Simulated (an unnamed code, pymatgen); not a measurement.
## Powder pattern of BaNiCl₆

```cif
data_sample
_cell_length_a 9.17533
_cell_length_b 9.17533
_cell_length_c 7.66661
_cell_angle_alpha 90.0000
_cell_angle_beta 90.0000
_cell_angle_gamma 120.0000
_space_group_name_H-M_alt 'R-3m'
_space_group_IT_number 166
loop_
_space_group_symop_operation_xyz
  'x,y,z'
  '-x,-y,-z'
  '-y,x-y,z'
  'y,-x+y,-z'
  '-x+y,-x,z'
  'x-y,x,-z'
  'y,x,-z'
  '-y,-x,z'
  'x-y,-y,-z'
  '-x+y,y,z'
  '-x,-x+y,-z'
  'x,x-y,z'
  'x+333333/1000000,y+666667/1000000,z+666667/1000000'
  '-x+333333/1000000,-y+666667/1000000,-z+666667/1000000'
  '-y+333333/1000000,x-y+666667/1000000,z+666667/1000000'
  'y+333333/1000000,-x+y+666667/1000000,-z+666667/1000000'
  '-x+y+333333/1000000,-x+666667/1000000,z+666667/1000000'
  'x-y+333333/1000000,x+666667/1000000,-z+666667/1000000'
  'y+333333/1000000,x+666667/1000000,-z+666667/1000000'
  '-y+333333/1000000,-x+666667/1000000,z+666667/1000000'
  'x-y+333333/1000000,-y+666667/1000000,-z+666667/1000000'
  '-x+y+333333/1000000,y+666667/1000000,z+666667/1000000'
  '-x+333333/1000000,-x+y+666667/1000000,-z+666667/1000000'
  'x+333333/1000000,x-y+666667/1000000,z+666667/1000000'
  'x+666667/1000000,y+333333/1000000,z+333333/1000000'
  '-x+666667/1000000,-y+333333/1000000,-z+333333/1000000'
  '-y+666667/1000000,x-y+333333/1000000,z+333333/1000000'
  'y+666667/1000000,-x+y+333333/1000000,-z+333333/1000000'
  '-x+y+666667/1000000,-x+333333/1000000,z+333333/1000000'
  'x-y+666667/1000000,x+333333/1000000,-z+333333/1000000'
  'y+666667/1000000,x+333333/1000000,-z+333333/1000000'
  '-y+666667/1000000,-x+333333/1000000,z+333333/1000000'
  'x-y+666667/1000000,-y+333333/1000000,-z+333333/1000000'
  '-x+y+666667/1000000,y+333333/1000000,z+333333/1000000'
  '-x+666667/1000000,-x+y+333333/1000000,-z+333333/1000000'
  'x+666667/1000000,x-y+333333/1000000,z+333333/1000000'
loop_
_atom_site_label
_atom_site_type_symbol
_atom_site_fract_x
_atom_site_fract_y
_atom_site_fract_z
_atom_site_occupancy
  Ba1 Ba 0.000000 0.000000 0.500000 1
  Ni1 Ni 0.000000 0.000000 0.000000 1
  Cl1 Cl 0.21950 0.43900 0.49806 1
```

A made-up structure: cell and coordinates come from a PBEsol relaxation of a made-up starting structure.

Give the powder pattern for Cu Kα (mean) X-rays, λ = 1.54184 Å, 2θ from 0° to 55° (lines of intensity 0.5 or more; isotropic B of 0.83 Å² (Ba), 0.97 Å² (Ni) and 1.08 Å² (Cl)).

| 2θ (°) | d (Å) | I | hkl |
| --- | --- | --- | --- |
| 16.064 | 5.5173 | 2.4 | 101 |
| 19.348 | 4.5877 | 100.0 | 110 |
| 25.247 | 3.5275 | 0.6 | 021 |
| 25.805 | 3.4526 | 31.8 | 012 |
| 32.005 | 2.7964 | 54.9 | 211 |
| 32.456 | 2.7586 | 10.2 | 202 |
| 33.843 | 2.6487 | 5.3 | 300 |
| 35.115 | 2.5555 | 15.0 | 003 |
| 38.063 | 2.3641 | 92.7 | 122 |
| 39.277 | 2.2938 | 18.4 | 220 |
| 40.402 | 2.2325 | 2.9 | 113 |
| 47.268 | 1.9230 | 6.4 | 401 |
| 47.594 | 1.9106 | 7.4 | 312 |
| 48.882 | 1.8632 | 5.8 | 104 |
| 51.837 | 1.7638 | 15.0 | 042 |
| 52.795 | 1.7340 | 12.9 | 410 |
| 53.049 | 1.7263 | 2.3 | 024 |
| 53.695 | 1.7070 | 2.0 | 223 |

The strongest lines are 110 at 19.35°, 122 at 38.06° and 211 at 32.01°. Calculated with pymatgen: kinematic powder X-ray diffraction, neutral independent atoms without anomalous dispersion, Lorentz-polarisation factor of an unpolarised beam without monochromator. In this Laue class inequivalent planes fall at the same angle; a line is named by one strong member, which may differ between radiations.

Intensity goes as |F|² × multiplicity × Lorentz-polarisation factor, with F = Σ f exp(−B s²) × Σ exp 2πi(hx + ky + lz) over the elements, s = sin θ/λ (f in electrons):

| hkl | s (Å⁻¹) | Ba: f·T × phase sum | Ni: f·T × phase sum | Cl: f·T × phase sum | abs F | m | LP | I |
| --- | --- | --- | --- | --- | --- | --- | --- | --- |
| 110 | 0.109 | 50.05 × (3.00) | 25.19 × (3.00) | 14.76 × (-0.53) | 218.0 | 6 | 67.9 | 100.0 |
| 021 | 0.142 | 47.63 × (-3.00) | 23.81 × (3.00) | 13.57 × (6.91) | 22.4 | 6 | 39.0 | 0.6 |
| 401 | 0.260 | 38.53 × (-3.00) | 18.75 × (3.00) | 9.66 × (-8.84) | 144.8 | 6 | 9.9 | 6.4 |

For 110, |F| is 44 % of what all atoms in phase would give; for 021 it is 5 %.

Give the powder pattern for neutrons of λ = 1.1545 Å, 2θ from 2° to 45° (lines of intensity 0.1 or more; no thermal factor).

```tsv
2θ (°)	d (Å)	I	hkl
12.011	5.5173	26.4	101
14.457	4.5877	14.6	110
18.837	3.5275	34.5	021
19.250	3.4526	0.8	012
23.826	2.7964	45.4	211
24.157	2.7586	0.9	202
25.176	2.6487	4.7	300
26.110	2.5555	22.4	003
28.266	2.3641	100.0	122
29.151	2.2938	7.1	220
29.970	2.2325	1.8	113
31.630	2.1181	23.6	131
34.937	1.9230	7.5	401
35.171	1.9106	0.7	312
36.096	1.8632	0.6	104
36.586	1.8391	30.1	303
37.990	1.7735	8.9	321
38.208	1.7638	23.2	042
38.890	1.7340	6.0	410
39.071	1.7263	0.7	024
41.867	1.6157	47.6	214
43.549	1.5561	10.1	051
44.355	1.5292	48.6	330
```

The strongest lines are 122 at 28.27°, 330 at 44.35° and 214 at 41.87°. These are simulated lines (pymatgen; kinematic powder neutron diffraction, constant wavelength, bound coherent scattering lengths of natural elements, Lorentz factor 1/(sin² θ cos θ), nuclear scattering alone). In this Laue class inequivalent planes fall at the same angle; a line is named by one strong member, which may differ between radiations.

Intensity goes as |F|² × multiplicity × Lorentz factor, with F = Σ b exp(−B s²) × Σ exp 2πi(hx + ky + lz) over the elements, s = sin θ/λ (b in fm):

| hkl | s (Å⁻¹) | Ba: b·T × phase sum | Ni: b·T × phase sum | Cl: b·T × phase sum | abs F | m | L | I |
| --- | --- | --- | --- | --- | --- | --- | --- | --- |
| 122 | 0.211 | 5.07 × (3.00) | 10.30 × (3.00) | 9.58 × (10.41) | 145.8 | 12 | 17.3 | 100.0 |
| 211 | 0.179 | 5.07 × (-3.00) | 10.30 × (3.00) | 9.58 × (-10.35) | 83.4 | 12 | 24.0 | 45.4 |
| 220 | 0.218 | 5.07 × (3.00) | 10.30 × (3.00) | 9.58 × (1.10) | 56.6 | 6 | 16.3 | 7.1 |

For 122, |F| is 67 % of what all atoms in phase would give; for 220 it is 26 %.

Scattering powers: Ba Z = 56, b = 5.07 fm, Ni Z = 28, b = 10.3 fm and Cl Z = 17, b = 9.577 fm.

Measured cost of the runs behind these results (BaNiCl6), all on 4 threads of Arm Neoverse V1, shared host:

| program | run | level | atoms | k-mesh | cutoff | wall time |
| --- | --- | --- | --- | --- | --- | --- |
| pymatgen | X-ray powder pattern | – | – | – | – | 1.3 s |
| pymatgen | neutron powder pattern | – | – | – | – | 1.5 s |
| unnamed code | cell relaxation | PBEsol, spin-polarised | 8 | 5×5×5 | 420 eV | 62 s |

[Logs are printed without paths, hosts, clocks, repeated set-up lines and the standing remarks that a program may print on its own settings, such as how far it seeks lower states.]

[A formula made up here can match a known compound.]
